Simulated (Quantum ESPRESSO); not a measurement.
# InGa3N4 (ordered alloy, x = 0.75, cubic ordering, run in its primitive cell, cell built by hand): band edges, effective masses and transport, part 3 of 7

Aim: where do the bands of InGa3N4 (ordered alloy, x = 0.75, cubic ordering, run in its primitive cell, cell built by hand) have their extrema, how heavy are electrons and holes, and what Seebeck coefficient follows?

Quantum ESPRESSO 7.5; DFT PBEsol, scalar-relativistic, plane waves, GBRV ultrasoft pseudopotentials.

So far, gap on the ground-state mesh (eV): step 2 (a first look on a coarse mesh) 0.923; step 3 (relaxing the structure) 0.994. The relaxed cell has a = 4.614 Å (conventional setting).

The structure was built from a prototype and need not be the compound's stable phase.

### 4. Ground state

The self-consistent density of the unstrained cell, on which its band runs build.

File scf.in:

```
&control
   calculation = 'scf'
   prefix = 'x'
   outdir = './tmp'
   pseudo_dir = './pseudo'
   tprnfor = .true.
   tstress = .true.
/
&system
   ibrav = 0
   nat = 8
   ntyp = 3
   ecutwfc = 45.0
   ecutrho = 270.0
   occupations = 'fixed'
   nbnd = 47
/
&electrons
   conv_thr = 1.0d-12
   mixing_beta = 0.7
   electron_maxstep = 100
/
ATOMIC_SPECIES
 Ga     69.7230  Ga.upf
 In    114.8180  In.upf
 N      14.0070  N.upf
CELL_PARAMETERS angstrom
     4.613844276    0.000000000    0.000000000
     0.000000000    4.613844276    0.000000000
     0.000000000    0.000000000    4.613844276
ATOMIC_POSITIONS crystal
 Ga     0.000000000   0.000000000   0.500000000
 Ga     0.000000000   0.500000000   0.000000000
 Ga     0.500000000   0.000000000   0.000000000
 In     0.500000000   0.500000000   0.500000000
 N      0.235964474   0.235964474   0.764035526
 N      0.235964474   0.764035526   0.235964474
 N      0.764035526   0.235964474   0.235964474
 N      0.764035526   0.764035526   0.764035526
K_POINTS automatic
 6 6 6 0 0 0
```

Run with:

```
OMP_NUM_THREADS=1 mpirun -n 4 pw.x -nk 4 -in scf.in > scf.out
```

The program printed:

```text
[banner, memory and clock lines left out]
Program PWSCF v.7.5

     Message from routine setup:
     using ibrav=0 with symmetry is DISCOURAGED, use correct ibrav instead

     G-vector sticks info

     bravais-lattice index     =            0
     lattice parameter (alat)  =       8.7189  a.u.
     unit-cell volume          =     662.8044 (a.u.)^3
     number of atoms/cell      =            8
     number of atomic types    =            3
     number of electrons       =        90.00
     number of Kohn-Sham states=           47
     kinetic-energy cutoff     =      45.0000  Ry
     charge density cutoff     =     270.0000  Ry
     scf convergence threshold =      1.0E-12
     mixing beta               =       0.7000
     number of iterations used =            8  plain     mixing
     Exchange-correlation= SLA  PW   PSX  PSC
                           (   1   4  10   8   0   0   0)

     celldm(1)=   8.718902  celldm(2)=   0.000000  celldm(3)=   0.000000
     celldm(4)=   0.000000  celldm(5)=   0.000000  celldm(6)=   0.000000

     crystal axes: (cart. coord. in units of alat)
               a(1) = (   1.000000   0.000000   0.000000 )
               a(2) = (   0.000000   1.000000   0.000000 )
               a(3) = (   0.000000   0.000000   1.000000 )

     reciprocal axes: (cart. coord. in units 2 pi/alat)
               b(1) = (  1.000000  0.000000  0.000000 )
               b(2) = (  0.000000  1.000000  0.000000 )
               b(3) = (  0.000000  0.000000  1.000000 )

     PseudoPot. # 1 for Ga read from file:
     ./pseudo/Ga.upf
     Pseudo is Ultrasoft + core correction, Zval = 19.0
     Using radial grid of  871 points,  6 beta functions with:
                l(1) =   0
                l(2) =   0
                l(3) =   1
                l(4) =   1
                l(5) =   2
                l(6) =   2
     Q(r) pseudized with  8 coefficients,  rinner =    1.250   1.250   1.250
                                                       1.250   1.250

     PseudoPot. # 2 for In read from file:
     ./pseudo/In.upf
     Pseudo is Ultrasoft + core correction, Zval = 13.0
     Using radial grid of  889 points,  6 beta functions with:
                l(1) =   0
                l(2) =   0
                l(3) =   1
                l(4) =   1
                l(5) =   2
                l(6) =   2
     Q(r) pseudized with  6 coefficients,  rinner =    1.400   1.400   1.400
                                                       1.400   1.400

     PseudoPot. # 3 for N  read from file:
     ./pseudo/N.upf
     Pseudo is Ultrasoft + core correction, Zval =  5.0
     Using radial grid of  729 points,  4 beta functions with:
                l(1) =   0
                l(2) =   0
                l(3) =   1
                l(4) =   1
     Q(r) pseudized with  8 coefficients,  rinner =    0.900   0.900   0.900

     atomic species   valence    mass     pseudopotential
     Ga               19.00    69.72300     Ga( 1.00)
     In               13.00   114.81800     In( 1.00)
     N                 5.00    14.00700     N ( 1.00)

     24 Sym. Ops. (no inversion) found

   Cartesian axes

     site n.     atom                  positions (alat units)
         1        Ga     tau(   1) = (   0.0000000   0.0000000   0.5000000  )
         2        Ga     tau(   2) = (   0.0000000   0.5000000   0.0000000  )
         3        Ga     tau(   3) = (   0.5000000   0.0000000   0.0000000  )
         4        In     tau(   4) = (   0.5000000   0.5000000   0.5000000  )
         5        N      tau(   5) = (   0.2359645   0.2359645   0.7640355  )
         6        N      tau(   6) = (   0.2359645   0.7640355   0.2359645  )
         7        N      tau(   7) = (   0.7640355   0.2359645   0.2359645  )
         8        N      tau(   8) = (   0.7640355   0.7640355   0.7640355  )

     number of k points=    20
                       cart. coord. in units 2pi/alat
        k(    1) = (   0.0000000   0.0000000   0.0000000), wk =   0.0092593
        k(    2) = (   0.0000000   0.0000000   0.1666667), wk =   0.0555556
        k(    3) = (   0.0000000   0.0000000   0.3333333), wk =   0.0555556
        k(    4) = (   0.0000000   0.0000000  -0.5000000), wk =   0.0277778
        k(    5) = (   0.0000000   0.1666667   0.1666667), wk =   0.1111111
        k(    6) = (   0.0000000   0.1666667   0.3333333), wk =   0.2222222
        k(    7) = (   0.0000000   0.1666667  -0.5000000), wk =   0.1111111
        k(    8) = (   0.0000000   0.3333333   0.3333333), wk =   0.1111111
        k(    9) = (   0.0000000   0.3333333  -0.5000000), wk =   0.1111111
        k(   10) = (   0.0000000  -0.5000000  -0.5000000), wk =   0.0277778
        k(   11) = (   0.1666667   0.1666667   0.1666667), wk =   0.0740741
        k(   12) = (   0.1666667   0.1666667   0.3333333), wk =   0.2222222
        k(   13) = (   0.1666667   0.1666667  -0.5000000), wk =   0.1111111
        k(   14) = (   0.1666667   0.3333333   0.3333333), wk =   0.2222222
        k(   15) = (   0.1666667   0.3333333  -0.5000000), wk =   0.2222222
        k(   16) = (   0.1666667  -0.5000000  -0.5000000), wk =   0.0555556
        k(   17) = (   0.3333333   0.3333333   0.3333333), wk =   0.0740741
        k(   18) = (   0.3333333   0.3333333  -0.5000000), wk =   0.1111111
        k(   19) = (   0.3333333  -0.5000000  -0.5000000), wk =   0.0555556
        k(   20) = (  -0.5000000  -0.5000000  -0.5000000), wk =   0.0092593

     Dense  grid:    49509 G-vectors     FFT dimensions: (  45,  45,  45)

     Smooth grid:    27081 G-vectors     FFT dimensions: (  40,  40,  40)

     Initial potential from superposition of free atoms

     starting charge      85.5000, renormalised to      90.0000
     Starting wfcs are   61 randomized atomic wfcs

     per-process dynamical memory:    53.9 Mb

     Self-consistent Calculation

     iteration #  1     ecut=    45.00 Ry     beta= 0.70
     Davidson diagonalization with overlap
     ethr =  1.00E-02,  avg # of iterations =  3.1

     total energy              =   -1424.26680640 Ry
     estimated scf accuracy    <      47.85265481 Ry

     iteration #  2     ecut=    45.00 Ry     beta= 0.70
     Davidson diagonalization with overlap
     ethr =  1.00E-02,  avg # of iterations =  3.8

     total energy              =   -1451.80642076 Ry
     estimated scf accuracy    <      64.18484983 Ry

     iteration #  3     ecut=    45.00 Ry     beta= 0.70
     Davidson diagonalization with overlap
     ethr =  1.00E-02,  avg # of iterations =  4.5

     total energy              =   -1459.40120690 Ry
     estimated scf accuracy    <       5.36990116 Ry

     iteration #  4     ecut=    45.00 Ry     beta= 0.70
[...]
total energy              =   -1458.76286779 Ry
     estimated scf accuracy    <       0.00000121 Ry

     iteration # 12     ecut=    45.00 Ry     beta= 0.70
     Davidson diagonalization with overlap
     ethr =  1.34E-09,  avg # of iterations =  3.0

     total energy              =   -1458.76286816 Ry
     estimated scf accuracy    <       0.00000005 Ry

     iteration # 13     ecut=    45.00 Ry     beta= 0.70
     Davidson diagonalization with overlap
     ethr =  5.15E-11,  avg # of iterations =  4.4

     total energy              =   -1458.76286817 Ry
     estimated scf accuracy    <          3.4E-09 Ry

     iteration # 14     ecut=    45.00 Ry     beta= 0.70
     Davidson diagonalization with overlap
     ethr =  3.80E-12,  avg # of iterations =  3.4

     total energy              =   -1458.76286817 Ry
     estimated scf accuracy    <          1.7E-10 Ry

     iteration # 15     ecut=    45.00 Ry     beta= 0.70
     Davidson diagonalization with overlap
     ethr =  1.85E-13,  avg # of iterations =  3.1

     total energy              =   -1458.76286817 Ry
     estimated scf accuracy    <          2.0E-11 Ry

     iteration # 16     ecut=    45.00 Ry     beta= 0.70
     Davidson diagonalization with overlap
     ethr =  1.00E-13,  avg # of iterations =  2.0

     total energy              =   -1458.76286817 Ry
     estimated scf accuracy    <          3.6E-12 Ry

     iteration # 17     ecut=    45.00 Ry     beta= 0.70
     Davidson diagonalization with overlap
     ethr =  1.00E-13,  avg # of iterations =  1.0

     End of self-consistent calculation

          k = 0.0000 0.0000 0.0000 (  3407 PWs)   bands (ev):

   -82.0891 -82.0891 -82.0891 -82.0888 -82.0888 -82.0888 -82.0436 -82.0436
   -82.0436  -5.1270  -4.3373  -4.3373  -4.3373  -2.9440  -2.9440  -2.9440
    -2.8611  -2.8611  -2.8388  -2.6831  -2.6831  -2.6831  -2.6194  -2.6194
    -2.6133  -2.4830  -2.4830  -2.4830  -2.3544  -2.3544  -0.7476  -0.7476
    -0.7476   4.3236   4.3236   5.1274   7.7043   7.7043   7.7043   8.0079
     8.0079   8.0079  10.5051  10.5051  10.5051  11.4992  13.7292

          k = 0.0000 0.0000 0.1667 (  3367 PWs)   bands (ev):

   -82.0890 -82.0890 -82.0887 -82.0886 -82.0886 -82.0886 -82.0434 -82.0434
   -82.0433  -5.0425  -4.3480  -4.3353  -4.3353  -2.9260  -2.9260  -2.9180
    -2.8472  -2.8456  -2.8221  -2.7101  -2.7101  -2.6819  -2.6296  -2.6202
    -2.6154  -2.5219  -2.5219  -2.4784  -2.3641  -2.3605  -1.0618  -0.6671
    -0.6671   4.3698   4.6169   5.3496   7.5321   7.5321   7.5386   7.7353
     8.0619   8.0619   9.6111  10.3340  10.3340  12.4463  13.9064

          k = 0.0000 0.0000 0.3333 (  3382 PWs)   bands (ev):

   -82.0889 -82.0889 -82.0889 -82.0889 -82.0887 -82.0887 -82.0436 -82.0435
   -82.0435  -4.8368  -4.3932  -4.3312  -4.3312  -2.8784  -2.8784  -2.8465
    -2.8172  -2.8081  -2.7676  -2.7676  -2.7608  -2.6765  -2.6474  -2.6388
    -2.6066  -2.6007  -2.6007  -2.4719  -2.3740  -2.3733  -1.7048  -0.5106
    -0.5106   4.4739   5.0916   6.0813   7.0968   7.0968   7.1610   7.2107
     8.4374   8.4495   8.4495   9.8441   9.8441  13.6709  14.3214

          k = 0.0000 0.0000-0.5000 (  3394 PWs)   bands (ev):

   -82.0891 -82.0889 -82.0889 -82.0889 -82.0889 -82.0887 -82.0436 -82.0436
[...]
7.5277   8.8669   8.8669   9.3786   9.3786  14.3460  14.5181

          k = 0.0000 0.1667 0.1667 (  3381 PWs)   bands (ev):

[...]
8.0572   8.1682   8.9552  10.1206  10.4474  12.9065  14.4121

          k = 0.0000 0.1667 0.3333 (  3375 PWs)   bands (ev):

[...]
8.0988   8.2919   8.5427   9.5929  10.1014  13.8975  14.7665

          k = 0.0000 0.1667-0.5000 (  3386 PWs)   bands (ev):

[...]
7.8969   8.6935   8.8509   9.4358   9.4611  14.5899  14.8675

          k = 0.0000 0.3333 0.3333 (  3387 PWs)   bands (ev):

[...]
8.3802   8.6601   8.8223   9.1749  10.1756  14.5289  15.6113

          k = 0.0000 0.3333-0.5000 (  3368 PWs)   bands (ev):

[...]
8.1835   8.6189   9.0208   9.6905   9.7392  15.1533  15.6583

          k = 0.0000-0.5000-0.5000 (  3388 PWs)   bands (ev):

[...]
7.6318   9.0288   9.5417   9.7687   9.7687  16.2755  16.2757

          k = 0.1667 0.1667 0.1667 (  3380 PWs)   bands (ev):

[...]
8.3378   8.3378   8.3563  10.2906  10.2906  13.1712  14.7001

          k = 0.1667 0.1667 0.3333 (  3380 PWs)   bands (ev):

[...]
8.1870   8.4199   8.6568   9.8812   9.9789  13.9581  15.0307

          k = 0.1667 0.1667-0.5000 (  3378 PWs)   bands (ev):

[...]
8.1561   8.9804   9.0216   9.3069   9.5162  14.6338  15.0366

          k = 0.1667 0.3333 0.3333 (  3375 PWs)   bands (ev):

[...]
8.5629   8.8910   8.8966   9.5282  10.0965  14.3450  15.6894

          k = 0.1667 0.3333-0.5000 (  3370 PWs)   bands (ev):

[...]
8.7424   8.7524   9.1195   9.6467   9.7429  14.9077  15.4330

          k = 0.1667-0.5000-0.5000 (  3392 PWs)   bands (ev):

[...]
8.4687   9.0640   9.5185   9.7955   9.7955  15.3114  15.7318

          k = 0.3333 0.3333 0.3333 (  3368 PWs)   bands (ev):

[...]
8.9156   9.1100   9.1100   9.9148   9.9148  14.2427  15.6505

          k = 0.3333 0.3333-0.5000 (  3366 PWs)   bands (ev):

[...]
9.0734   9.2286   9.3984   9.6967   9.8115  14.6000  15.0011

          k = 0.3333-0.5000-0.5000 (  3376 PWs)   bands (ev):

[...]
-2.8672  -2.8583  -2.7934  -2.7796  -2.7796  -2.6463  -2.6446  -2.6446
    -2.5505  -2.5331  -2.5331  -2.3370  -2.3320  -1.4855  -1.1486  -1.1486
    -1.1241   3.8253   3.8816   3.8816   4.4005   8.6983   8.9954   8.9954
     9.1511   9.4554   9.5038   9.8698   9.8698  14.8608  14.8609

          k =-0.5000-0.5000-0.5000 (  3328 PWs)   bands (ev):

   -82.0886 -82.0886 -82.0886 -82.0885 -82.0885 -82.0885 -82.0433 -82.0432
   -82.0432  -4.5174  -4.5174  -4.5174  -4.2915  -2.8847  -2.8847  -2.8847
    -2.8692  -2.8692  -2.7935  -2.7935  -2.7935  -2.6347  -2.6347  -2.6347
    -2.5196  -2.5196  -2.5196  -2.3193  -2.3193  -1.4764  -1.0528  -1.0528
    -1.0528   3.5667   3.5667   3.5667   4.0653   9.2158   9.2158   9.4030
     9.4030   9.4030   9.9508   9.9508   9.9508  14.4416  14.4416

     highest occupied, lowest unoccupied level (ev):    10.5051   11.4992

!    total energy              =   -1458.76286817 Ry
     estimated scf accuracy    <          1.9E-14 Ry

     The total energy is the sum of the following terms:
     one-electron contribution =   -1086.78580467 Ry
     hartree contribution      =     596.20912892 Ry
     xc contribution           =    -203.19480452 Ry
     ewald contribution        =    -764.99138790 Ry

     convergence has been achieved in  17 iterations

     Forces acting on atoms (cartesian axes, Ry/au):

     atom    1 type  1   force =     0.00000000    0.00000000    0.00000000
     atom    2 type  1   force =     0.00000000    0.00000000    0.00000000
     atom    3 type  1   force =     0.00000000    0.00000000    0.00000000
     atom    4 type  2   force =     0.00000000    0.00000000    0.00000000
     atom    5 type  3   force =     0.00000020    0.00000020   -0.00000020
     atom    6 type  3   force =     0.00000020   -0.00000020    0.00000020
     atom    7 type  3   force =    -0.00000020    0.00000020    0.00000020
     atom    8 type  3   force =    -0.00000020   -0.00000020   -0.00000020

     Total force =     0.000001     Total SCF correction =     0.000000

     Computing stress (Cartesian axis) and pressure

          total   stress  (Ry/bohr**3)                   (kbar)     P=       -0.11
  -0.00000077   0.00000000   0.00000000           -0.11        0.00        0.00
   0.00000000  -0.00000077   0.00000000            0.00       -0.11        0.00
   0.00000000   0.00000000  -0.00000077            0.00        0.00       -0.11

     XML data file, charge density, pseudopotentials, collected wavefunctions
```

It took 30 s on 4 MPI ranks of Arm Neoverse V2, shared host; peak memory 0.13 GiB; 2 min of CPU time.

At this level the gap is 0.99 eV on the k-mesh of the self-consistent run, which can miss the band edges.

(Continued in part 4 of 7.)

[Launcher and loader lines and one remark on files are left out of these logs.]

[Logs are printed without paths, hosts, clocks, repeated set-up lines and the standing remarks that a program may print on its own settings, such as how far it seeks lower states.]

[Hosts, paths, dates, database ids (printed as entryN), source tags and the programs' standing remarks are cut or masked in the printed files.]
